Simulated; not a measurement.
# Simulated STM of Pt(110)-(2x1)-S added row, part 2 of 3

Aim: Tersoff-Hamann images and vacuum spectra of Pt(110)-(2x1)-S added row.

Plane-wave DFT, LDA, built-in PAW (the session's first sound run).

So far, work function, upper face (eV): step 2 (relaxation) 5.10.

### 3. Band densities for the images

This step: plane-wave DFT, LDA, built-in PAW; Tersoff-Hamann images.

In the Tersoff-Hamann model the current follows the density of the states between the Fermi level and the bias, at the tip's place. That density is a faint tail, so the mesh is dense, empty bands are added and converged tightly, and narrow windows give the spectrum.

File input.yaml:

```yaml
crystal:
  lattice:
    - [3.92, 0.0, 0.0]
    - [0.0, 5.5437171645, 0.0]
    - [0.0, 0.0, 23.4437171645]
  atoms:
    - { symbol: Pt, position: [0.0, 0.0, 0.3625704892] }
    - { symbol: Pt, position: [0.0, 0.5, 0.3625704892] }
    - { symbol: Pt, position: [0.5, 0.25, 0.4216877905] }
    - { symbol: Pt, position: [0.5, 0.75, 0.4216877905] }
    - { symbol: Pt, position: [0.0, 0.0, 0.4746290962] }
    - { symbol: Pt, position: [0.0, 0.5, 0.4841642671] }
    - { symbol: Pt, position: [0.5, 0.2618756206, 0.5403299217] }
    - { symbol: Pt, position: [0.5, 0.7381243794, 0.5403299217] }
    - { symbol: Pt, position: [0.0, 0.0, 0.5860840973] }
    - { symbol: S, position: [0.5, 0.0, 0.6284153057] }
kpoints:
  mp_grid: { grid: [16, 12, 1] }
hamiltonian:
  xc: lda
scf:
  occupations: { method: fermi_dirac, width: 0.05 }
  convergence: { dr2_threshold: 1.0e-09 }
  n_extra_bands: 22
efield:
  axis: 3
  dipole_correction: true
  ramp_position: 0.97
  ramp_width: 0.06
output:
  band_densities:
    - { e_range: [-0.2, 0] }
    - { e_range: [-0.7, 0] }
    - { e_range: [-1.5, 0] }
    - { e_range: [0, 0.2] }
    - { e_range: [0, 0.7] }
    - { e_range: [0, 1.5] }
    - { e_range: [-2.0, -1.8] }
    - { e_range: [-1.8, -1.6] }
    - { e_range: [-1.6, -1.4] }
    - { e_range: [-1.4, -1.2] }
    - { e_range: [-1.2, -1.0] }
    - { e_range: [-1.0, -0.8] }
    - { e_range: [-0.8, -0.6] }
    - { e_range: [-0.6, -0.4] }
    - { e_range: [-0.4, -0.2] }
    - { e_range: [0.2, 0.4] }
    - { e_range: [0.4, 0.6] }
    - { e_range: [0.6, 0.8] }
    - { e_range: [0.8, 1.0] }
    - { e_range: [1.0, 1.2] }
    - { e_range: [1.2, 1.4] }
    - { e_range: [1.4, 1.6] }
    - { e_range: [1.6, 1.8] }
    - { e_range: [1.8, 2.0] }
  band_residual_tolerance: 0.0001
  dos: { projected: true, e_range: [-5, 4] }
  write_potential: true
  write_density: true
  volumetric_format: npy
```

Launch:

```console
$ dft run input.yaml --threads 4 --pin off --max-ram 6144MiB --backend cpu --events-out ev --progress --plain --runs-dir out
```

Numbers of over 12 decimals in the logs are rounded to 6 here.

Log:

```text
[...]
Crystal: 10 atoms, lattice volume = 509.464 Å³
Basis set: ecut = 420 eV, 9973 PW (Γ)
Bands: 106, of which v1, the nominal top of the filled ones, is band 84 counted from 1 (83 counted from 0)
Symmetry: 4 space group operations
[...]
k-points: 63 of 192
[...]
SCF iter   1: F=—  HF=-111069.644770 eV  |F-HF|=—  |Δ(HF+E_count)|=         —  Δρ=1.55e-2  dr2=1.59e1  ethr=1.77e-3  p=-0.029 e·Å  D=-1.04e-2 V/Å  ΔV_dip=0.24 eV  dr2_dipole=5.37e0  V_vac-E_F(+/−)=5.46/5.21 eV  ⟨swp⟩=7.9  Hψ=30269  notcnv=0  defer=402
[...]
SCF iter  15: F=-111069.271084 eV  HF=-111069.271084 eV  |F-HF|=0.00e0  |Δ(HF+E_count)|=   7.68e-9  Δρ=1.53e-7  dr2=3.11e-10  ethr=1.00e-12  p=0.069 e·Å  D=2.45e-2 V/Å  ΔV_dip=-0.57 eV  dr2_dipole=1.42e-11  V_vac-E_F(+/−)=5.07/5.64 eV  ⟨swp⟩=20.3  Hψ=28766  notcnv=0
SCF 1 converged in 15 iterations: F = -111069.271084 eV  dr2 = 3.11e-10
[...]
SCF converged after 15 iterations
Free energy (F): -111069.271084 eV
[...]
Internal energy: -111069.131440 eV  (E = F + TS)
E sigma→0 (E₀):  -111069.201262 eV
Entropy (-TS):   -0.139643 eV (-13.964 meV/atom)
Fermi energy:    2.635519 eV
Dipole field:    D = 0.024479 V/Å  (p = 0.068921 e·Å, saw-weighted, corrected)
Work function:   Φ+ = 5.0705 eV   Φ− = 5.6444 eV
[...]
--- Band table (eV; the first three rows and the last of 63) ---
  k-point 0: bands = [... 80 lower, 2.4900, 2.5954, 2.7082, 2.9571, 2.9590, 3.0882, 3.8144, 3.9765, ... 18 higher]
  k-point 1: bands = [... 80 lower, 2.4399, 2.5765, 2.6377, 2.9130, 2.9911, 2.9971, 3.7301, 3.9425, ... 18 higher]
  k-point 2: bands = [... 80 lower, 2.4253, 2.5334, 2.5357, 2.7731, 2.8992, 2.9783, 3.2860, 3.4152, ... 18 higher]
  k-point 62: bands = [... 80 lower, 1.8756, 2.0208, 2.1181, 2.2702, 2.6621, 2.8149, 3.0109, 3.1103, ... 18 higher]
--- Band densities, each state counted as filled ---
  window                                       electrons  max residual (eV)  cut levels
  e_range: [-0.2, 0]                            3.270833             5.3e-6           0
  e_range: [-0.7, 0]                           10.406250             5.3e-6           0
  e_range: [-1.5, 0]                           21.187500             5.3e-6           0
  e_range: [0, 0.2]                             3.302083             2.5e-5           0
  e_range: [0, 0.7]                             6.885417             4.7e-5           0
  e_range: [0, 1.5]                             9.333333             4.7e-5           0
  e_range: [-2, -1.8]                           3.270833             2.8e-6           0
  e_range: [-1.8, -1.6]                         3.437500             2.8e-6           0
  e_range: [-1.6, -1.4]                         2.666667             2.7e-6           0
  e_range: [-1.4, -1.2]                         2.500000             2.8e-6           0
  e_range: [-1.2, -1]                           2.229167             2.8e-6           0
  e_range: [-1, -0.8]                           3.031250             2.8e-6           0
  e_range: [-0.8, -0.6]                         2.843750             2.8e-6           0
  e_range: [-0.6, -0.4]                         3.281250             2.8e-6           0
  e_range: [-0.4, -0.2]                         2.552083             2.7e-6           0
  e_range: [0.2, 0.4]                           2.166667             2.7e-5           0
  e_range: [0.4, 0.6]                           0.687500             4.5e-5           0
  e_range: [0.6, 0.8]                           1.093750             4.7e-5           0
  e_range: [0.8, 1]                             0.500000             3.7e-5           0
  e_range: [1, 1.2]                             0.489583             2.2e-5           0
  e_range: [1.2, 1.4]                           0.864583             3.7e-5           0
  e_range: [1.4, 1.6]                           0.614583             3.5e-5           0
  e_range: [1.6, 1.8]                           0.666667             4.6e-5           0
  e_range: [1.8, 2]                             0.739583             3.3e-5           0
```

Wall time 1.7 min (4 threads of Intel Xeon Platinum 8488C (Sapphire Rapids), shared host); peak memory 3.7 GiB; 6.7 min of CPU time.

Numbers from this step:

- energy at zero smearing: -111069.2013 eV
- work function, upper face: 5.071 eV
- work function, lower face: 5.644 eV
- dipole along the normal: 0.06892 e·Å
- decay constant at -0.2 V: 1.361 Å⁻¹
- decay constant at -0.7 V: 1.403 Å⁻¹
- decay constant at -1.5 V: 1.414 Å⁻¹
- decay constant at +0.2 V: 1.336 Å⁻¹
- decay constant at +0.7 V: 1.262 Å⁻¹
- decay constant at +1.5 V: 1.201 Å⁻¹
- step between the vacuum levels: -0.5739 eV

Tip height over the top atom over a1 and a2. Constant current at the density 1.935e-06 e/Å^3, sample bias +0.2 V.

Ten even steps from '_' (2.71 Å) to '@' (3.78 Å):
```
--====++**####%%%%@@@@@@@@@@@@@@@@@@@@%%%%####**++====
--====++**####%%%%@@@@@@@@@@@@@@@@@@@@%%%%####**++====
--====++****##%%%%@@@@@@@@@@@@@@@@@@@@%%%%##****++====
----==++****####%%%%@@@@@@@@@@@@@@@@%%%%####****++==--
----====++**####%%%%%%@@@@@@@@@@@@%%%%%%####**++====--
::::--==++++**######%%%%%%%%%%%%%%%%######**++++==--::
..::::--==++++****######%%%%%%%%######****++++==--::::
......::--==++++****################****++++==--::....
____..::----==++++********####********++++==----::..__
______..::--====++++****************++++====--::..____
____..::----==++++********####********++++==----::..__
......::--==++++****################****++++==--::....
..::::--==++++****######%%%%%%%%######****++++==--::::
::::--==++++**######%%%%%%%%%%%%%%%%######**++++==--::
----====++**####%%%%%%@@@@@@@@@@@@%%%%%%####**++====--
----==++****####%%%%@@@@@@@@@@@@@@@@%%%%####****++==--
--====++****##%%%%@@@@@@@@@@@@@@@@@@@@%%%%##****++====
--====++**####%%%%@@@@@@@@@@@@@@@@@@@@%%%%####**++====
--====++**####%%%%@@@@@@@@@@@@@@@@@@@@%%%%####**++====
--====++**####%%%%@@@@@@@@@@@@@@@@@@@@%%%%####**++====
```
Columns: a1 from 0 to 0.963; rows upwards: a2 from 0 to 0.95.

Tip height over the top atom over a1 and a2. Constant current at the density 1.580e-05 e/Å^3, sample bias +1.5 V.

Ten even steps from '_' (2.46 Å) to '@' (3.85 Å):
```
######%%%%%%%%@@@@@@@@@@@@@@@@@@@@@@@@@@@@%%%%%%%%####
########%%%%%%%%@@@@@@@@@@@@@@@@@@@@@@@@%%%%%%%%######
**##########%%%%%%@@@@@@@@@@@@@@@@@@@@%%%%%%##########
********######%%%%%%%%%%%%%%%%%%%%%%%%%%%%######******
++++++******########%%%%%%%%%%%%%%%%########******++++
======++++++******####################******++++++====
------======++++++********************++++++======----
..::::::----======++++++++++++++++++++======----::::::
____....::::------====================------::::....__
______....::::------================------::::....____
____....::::------====================------::::....__
..::::::----======++++++++++++++++++++======----::::::
------======++++++********************++++++======----
======++++++******####################******++++++====
++++++******########%%%%%%%%%%%%%%%%########******++++
********######%%%%%%%%%%%%%%%%%%%%%%%%%%%%######******
**##########%%%%%%@@@@@@@@@@@@@@@@@@@@%%%%%%##########
########%%%%%%%%@@@@@@@@@@@@@@@@@@@@@@@@%%%%%%%%######
######%%%%%%%%@@@@@@@@@@@@@@@@@@@@@@@@@@@@%%%%%%%%####
######%%%%%%%%@@@@@@@@@@@@@@@@@@@@@@@@@@@@%%%%%%%%####
```
Columns: a1 from 0 to 0.963; rows upwards: a2 from 0 to 0.95.

Tip height over the top atom over a1 and a2. Constant current at the density 2.658e-06 e/Å^3, sample bias -0.7 V.

Ten even steps from '_' (2.91 Å) to '@' (3.80 Å):
```
++++****####%%%%%%@@@@@@@@@@@@@@@@@@@@%%%%%%####****++
++++******####%%%%@@@@@@@@@@@@@@@@@@@@%%%%####******++
++++++******####%%%%%%@@@@@@@@@@@@%%%%%%####******++++
==++++++++****####%%%%%%%%%%%%%%%%%%%%####****++++++++
========++++******####################******++++======
------======++++++********************++++++======----
::::::::----======++++++++++++++++++++======----::::::
........::::::------================------::::::......
________......::::::----------------::::::......______
__________......::::::::::::::::::::::::......________
________......::::::----------------::::::......______
........::::::------================------::::::......
::::::::----======++++++++++++++++++++======----::::::
------======++++++********************++++++======----
========++++******####################******++++======
==++++++++****####%%%%%%%%%%%%%%%%%%%%####****++++++++
++++++******####%%%%%%@@@@@@@@@@@@%%%%%%####******++++
++++******####%%%%@@@@@@@@@@@@@@@@@@@@%%%%####******++
++++****####%%%%%%@@@@@@@@@@@@@@@@@@@@%%%%%%####****++
++++****####%%%%%%@@@@@@@@@@@@@@@@@@@@%%%%%%####****++
```
Columns: a1 from 0 to 0.963; rows upwards: a2 from 0 to 0.95.

Tip height over the top atom over a1 and a2. Constant current at the density 6.179e-06 e/Å^3, sample bias -1.5 V.

Ten even steps from '0' (2.76 Å) to '9' (3.84 Å):
```
666778889999999999998887766
666677888999999999988877666
566667788889999998888776666
555566777788888888777766555
444555666777777777766655544
333444555666666666655544433
222233344455555555444333222
111122233333444433333222111
000011112222222222221111000
000000111122222222111100000
000011112222222222221111000
111122233333444433333222111
222233344455555555444333222
333444555666666666655544433
444555666777777777766655544
555566777788888888777766555
566667788889999998888776666
666677888999999999988877666
666778889999999999998887766
667778889999999999998887776
```
Columns: a1 from 0 to 0.963; rows upwards: a2 from 0 to 0.95.

Density over a1 and a2. Constant height 3.5 Å over the top atom, sample bias +0.2 V.

Ten even steps from '_' (0.42 × 1e-6 e/Å³) to '@' (4.50 × 1e-6 e/Å³):
```
........::--==++**##%%@@@@@@@@@@@@%%##**++==--::......
........::--==++**##%%@@@@@@@@@@@@%%##**++==--::......
__......::--==++**####%%@@@@@@@@%%####**++==--::......
____....::::--==++**####%%%%%%%%####**++==--::::....__
____......::--====++****########****++====--::......__
______....::::--====++++********++++====--::::....____
________....::::----================----::::....______
__________....::::::----------------::::::....________
____________....::::::------------::::::....__________
____________......::::::::----::::::::......__________
____________....::::::------------::::::....__________
__________....::::::----------------::::::....________
________....::::----================----::::....______
______....::::--====++++********++++====--::::....____
____......::--====++****########****++====--::......__
____....::::--==++**####%%%%%%%%####**++==--::::....__
__......::--==++**####%%@@@@@@@@%%####**++==--::......
........::--==++**##%%@@@@@@@@@@@@%%##**++==--::......
........::--==++**##%%@@@@@@@@@@@@%%##**++==--::......
........::--==++**##%%@@@@@@@@@@@@%%##**++==--::......
```
Columns: a1 from 0 to 0.963; rows upwards: a2 from 0 to 0.95.

The local density of states 4 A over the top atom by energy, zero at the Fermi level; values in e/(Å³ eV):

| energy (eV) | mean over the cell | over S (atom 10) | over Pt (atom 9) |
| --- | --- | --- | --- |
| -1.90 | 6.8e-7 | 2.2e-6 | 3.8e-7 |
| -1.70 | 7.5e-7 | 2.4e-6 | 5.1e-7 |
| -1.50 | 7.2e-7 | 2.2e-6 | 6.4e-7 |
| -1.30 | 7.2e-7 | 2.0e-6 | 7.8e-7 |
| -1.10 | 1.5e-6 | 4.0e-6 | 2.0e-6 |
| -0.90 | 1.1e-6 | 3.5e-6 | 1.2e-6 |
| -0.70 | 7.9e-7 | 2.0e-6 | 1.0e-6 |
| -0.50 | 7.5e-7 | 1.9e-6 | 8.2e-7 |
| -0.30 | 6.5e-7 | 1.7e-6 | 6.3e-7 |
| -0.10 | 1.5e-6 | 2.9e-6 | 8.7e-7 |
| 0.10 | 2.5e-6 | 5.1e-6 | 1.4e-6 |
| 0.30 | 4.2e-6 | 1.0e-5 | 3.8e-6 |
| 0.50 | 9.9e-7 | 2.1e-6 | 1.2e-6 |
| 0.70 | 7.2e-6 | 1.8e-5 | 9.2e-6 |
| 0.90 | 8.1e-7 | 1.5e-6 | 9.5e-7 |
| 1.10 | 2.4e-6 | 5.4e-6 | 3.8e-6 |
| 1.30 | 4.0e-6 | 7.4e-6 | 6.1e-6 |
| 1.50 | 2.3e-6 | 4.2e-6 | 2.4e-6 |
| 1.70 | 3.9e-6 | 7.7e-6 | 4.2e-6 |
| 1.90 | 3.0e-5 | 5.7e-5 | 4.0e-5 |

States from 0 to 0.2 eV. The planar mean of the window's density by height over the top atom:

```
height over the top atom (Å)  planar mean of the window's density (e/Å³)
                        1.50                                      5.4e-4
                        1.75                                      2.7e-4
                        2.00                                      1.3e-4
                        2.25                                      6.3e-5
                        2.50                                      3.1e-5
                        2.75                                      1.5e-5
                        3.00                                      7.7e-6
                        3.25                                      3.8e-6
                        3.50                                      1.9e-6
                        3.75                                      9.8e-7
                        4.00                                      5.0e-7
                        4.25                                      2.6e-7
                        4.50                                      1.3e-7
                        4.75                                      7.0e-8
                        5.00                                      3.7e-8
                        5.25                                      1.9e-8
                        5.50                                      1.0e-8
                        5.75                                      5.5e-9
                        6.00                                      2.9e-9
                        6.25                                      1.6e-9
                        6.50                                     8.2e-10
                        6.75                                     4.4e-10
                        7.00                                     2.3e-10
```

Projected DOS per atom over height of the atomic layer and energy from the Fermi level. Layers: Pt2 Pt2 Pt2 Pt2 Pt S from below.

Values in states/eV, 22 rows by 6 columns, each cell a mean:
```
0.15 0.17 0.19 0.23 0.29 0.19
0.19 0.17 0.16 0.16 0.25 0.17
0.25 0.22 0.19 0.23 0.20 0.24
0.20 0.17 0.15 0.15 0.11 0.13
0.36 0.38 0.19 0.36 0.17 0.38
0.23 0.28 0.16 0.23 0.24 0.28
0.29 0.29 0.30 0.31 0.33 0.35
0.31 0.28 0.31 0.25 0.26 0.31
0.53 0.49 0.65 0.59 0.56 0.62
2.12 1.82 1.72 1.33 0.88 1.03
2.42 1.61 1.46 0.98 0.48 0.35
2.52 1.54 1.26 1.58 0.60 0.32
1.97 1.05 1.11 1.64 0.57 0.31
1.97 1.18 1.27 1.64 1.29 0.40
2.29 1.35 1.40 1.73 1.97 0.45
1.80 1.16 1.28 1.47 1.93 0.34
1.51 0.96 1.32 1.14 1.24 0.38
1.92 1.82 1.60 1.81 1.30 0.46
1.71 1.72 1.49 1.70 1.53 0.42
1.40 1.63 1.31 1.50 1.35 0.56
1.13 1.71 1.14 1.23 1.21 0.58
0.57 1.38 0.94 1.20 1.17 0.42
```
Columns: height of the atomic layer (Å) from 8.5 to 14.7 (not evenly spaced); rows upwards: energy from the Fermi level (eV) from -4.97 to 3.92.

Band density in the cb plane at fractional x = 0.500, with atoms of Pt and S within 0.2 Å of it.

Ten steps, logarithmic in the rise over the least value, from '0' (0.00 Å⁻³) to '9' (0.14 Å⁻³), each cell a mean:
```
00011111244431012432124566421000000000000000
00001113678753125775324666421000000000000000
00001125899874246888633454310000000000000000
00011125899985258899841232210000000000000000
00111124789985258898641111000000000000000000
00112212478763145687421000000000000000000000
00112211234431122344210000000000000000000000
00122221122210012222210000000000000000000000
00112212356642134576321000000000000000000000
00111123689974257787531000000000000000000000
00011125789985368898741122100000000000000000
00001125899985257888742343210000000000000000
00001124789863135876523565421000000000000000
00001112466642114553124666421000000000000000
00011110122211001221124235421000000000000000
```
Columns run along c (16.0 Å, from fractional 0.27 to 0.95 of the cell), rows up along b (5.5 Å). Atoms in or near the plane, at fractional coordinates: Pt at (0.42, 0.25), Pt at (0.42, 0.75), Pt at (0.54, 0.26), Pt at (0.54, 0.74), S at (0.63, 0.00).

[end of part 2 of 3]

[Logs are printed without paths, hosts, clocks, repeated set-up lines and the standing remarks that a program may print on its own settings, such as how far it seeks lower states.]

[Hosts, paths, dates, database ids (printed as entryN), source tags and the programs' standing remarks are cut or masked in the printed files.]
